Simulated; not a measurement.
# Random alloy of the tetragonal HfO2-TiO2 line, x = 0.0625 (96 atoms): relaxation and levels of theory

Which bonds does the relaxation leave, and how do the Kohn-Sham gap, forces and pressure change with k-mesh and functional?

Calculated with an electronic-structure code: Kohn-Sham DFT, PBE, PAW (set soft_2), plane waves; cutoff 420 eV, k-mesh 2×2×2, fermi-dirac smearing of 0.025 eV.

**The cell**

The cell holds 96 atoms: 30 Hf, 64 O and 2 Ti. Its edges and angles: a = 10.122 Å, b = 10.122 Å, c = 10.427 Å, α = 90.0°, β = 90.0°, γ = 90.0°. It derives from HfO2 (tetragonal HfO2-TiO2) and TiO2, repeated 2×2×2. Tetragonal HfO2-TiO2: 96 atoms, 2 of 32 Hf sites given to Ti at random, cell and internal coordinates interpolated linearly between the end members (Vegard's rule); not relaxed, displaced by a Gaussian of 0.02 Å. Lattice constants are starting values near those of PBE.

Cell and atoms were relaxed with PBE. The walk converged after 25 steps by the program's count, with a largest force component of 0.00446 eV/Å; it began at an r.m.s. force component of 0.46 eV/Å. The edges went from 10.122, 10.122, 10.427 to 10.388, 10.288, 10.687 Å, and the volume from 11.128 to 11.728 Å³ an atom (+5.4 %).

The input of the reference single point:

```yaml
crystal:
  lattice:
    - [10.38789, 0.01579, -0.01963]
    - [0.01579, 10.25094, 0.86777]
    - [-0.02022, 0.89391, 10.64922]
  atoms:
    - { symbol: Hf, position: [0.27038, 0.38791, 0.14519] }
    - { symbol: Hf, position: [0.22907, 0.1117, 0.35384] }
    - { symbol: O, position: [0.12712, 0.97439, 0.0111] }
    - { symbol: O, position: [0.12174, 0.97369, 0.2614] }
    [... 90 atom lines left out ...]
    - { symbol: O, position: [0.59286, 0.71388, 0.9219] }
    - { symbol: O, position: [0.66541, 0.71366, 0.68051] }
kpoints:
  mp_grid: { grid: [2, 2, 2] }
hamiltonian:
  xc: pbe
scf:
  occupations: { method: fermi_dirac, width: 0.025 }
output:
  forces: true
  stress: true
  populations: true
  dos:
    method: { smearing: { sigma: 0.08 } }
    de: 0.05
    projected: { site_lists: { Hf: [Hf], O: [O], Ti: [Ti] } }
  eigenvalues: true
  write_density: true
  write_potential: true
  volumetric_format: npy
```

**Bonds after relaxation**

Bonds by pair of elements; cutoffs follow the first minimum of g(r), held within bounds set by covalent radii, and pairs that aren't listed don't count as bonded:

```
pair A-B  cutoff (Å)  bonds  mean length (Å)  spread (Å)  shortest (Å)  B about A  A about B
    O-Hf        2.82    210             2.16       0.079          2.03       3.28          7
    O-Ti        2.64     14             2.11       0.177          1.87      0.219          7
```

How many atoms have how many bonded neighbours:

```
element  mean   3   4   7
     Hf     7   0   0  30
      O   3.5  32  32   0
     Ti     7   0   0   2
```

**Levels of theory**

Single points at the relaxed geometry:

| functional | k-mesh | Kohn-Sham gap (eV) | pressure (GPa) | r.m.s. force component (eV/Å) | SCF cycles | time |
| --- | --- | --- | --- | --- | --- | --- |
| PBE | 2×2×2 | 2.923 | 0.00 | 0.001 | 10 | 15 s |
| PBE | 3×3×2 | 2.923 | 0.00 | 0.001 | 10 | 13 s |
| PBE | 1×1×1 | 2.925 | 0.03 | 0.006 | 10 | 4.6 s |
| HSE06 | 1×1×1 | 4.548 | -5.66 | 0.098 | 23 | 70 s |
| r2SCAN | 2×2×2 | 3.278 | -5.52 | 0.043 | 11 | 15 s |
| PBEsol | 2×2×2 | 2.901 | -7.14 | 0.041 | 11 | 9.7 s |

The gap is that between the highest filled and lowest empty Kohn-Sham level on the run's k-points. Cutoffs: 420 eV for PBE, HSE06 and PBEsol; 500 eV for r2SCAN.

**Findings**

The relaxation changed a cell angle by 9.6°, the edge ratios by 1.0 % and moved atoms by 0.54 Å r.m.s., so the cell may have left the structure that it is named for. The Kohn-Sham gap is 2.92 eV with PBE on the 2×2×2 mesh and 2.92 eV on 3×3×2. On the 1×1×1 mesh HSE06 changes the gap by +1.62 eV against PBE. Carrying that shift over to the 3×3×2 mesh gives 2.92 + 1.62 = 4.55 eV, an estimate that takes the shift to be alike at all k-points. On the reference's mesh the gap changes with r2SCAN by +0.36 eV and PBEsol by -0.02 eV. Against the reference the pressure changes with r2SCAN by -5.5 GPa and PBEsol by -7.1 GPa; a negative change means a smaller volume than PBE would take. The denser mesh moves the energy by -0.0 meV/atom and the pressure by -0.00 GPa.

Limits: All single points share the geometry relaxed with PBE. One random arrangement of the atoms on their sites. Spin–orbit coupling is left out, which matters for the levels of the heavy elements. In some runs the program notes that positions were snapped to a detected symmetry, the exchange threshold is loose for the stress and the SCF threshold is loose for the stress.

Measured cost of this study's runs, whether or not they are used above (Hf15TiO32, 96 atoms), all on 1 × NVIDIA H100 80GB HBM3 with 6 threads of AMD EPYC 7R13 (Zen 3), shared host:

| run | level | k-mesh | cutoff | wall time |
| --- | --- | --- | --- | --- |
| SCF | PBE | 2×2×2 | 420 eV | 7.9 s |
| cell relaxation | PBE | 2×2×2 | 420 eV | 1.8 min |
| SCF and DOS | PBE | 2×2×2 | 420 eV | 15 s |
| SCF and DOS | PBE | 3×3×2 | 420 eV | 13 s |
| SCF and DOS | PBE | 1×1×1 | 420 eV | 4.6 s |
| SCF and DOS | HSE06 | 1×1×1 | 420 eV | 70 s |
| SCF and DOS | r2SCAN | 2×2×2 | 500 eV | 15 s |
| SCF and DOS | PBEsol | 2×2×2 | 420 eV | 9.7 s |

[Logs are printed without paths, hosts, clocks, repeated set-up lines and the standing remarks that a program may print on its own settings, such as how far it seeks lower states.]

[Hosts, paths, dates, database ids (printed as entryN), source tags and the programs' standing remarks are cut or masked in the printed files.]
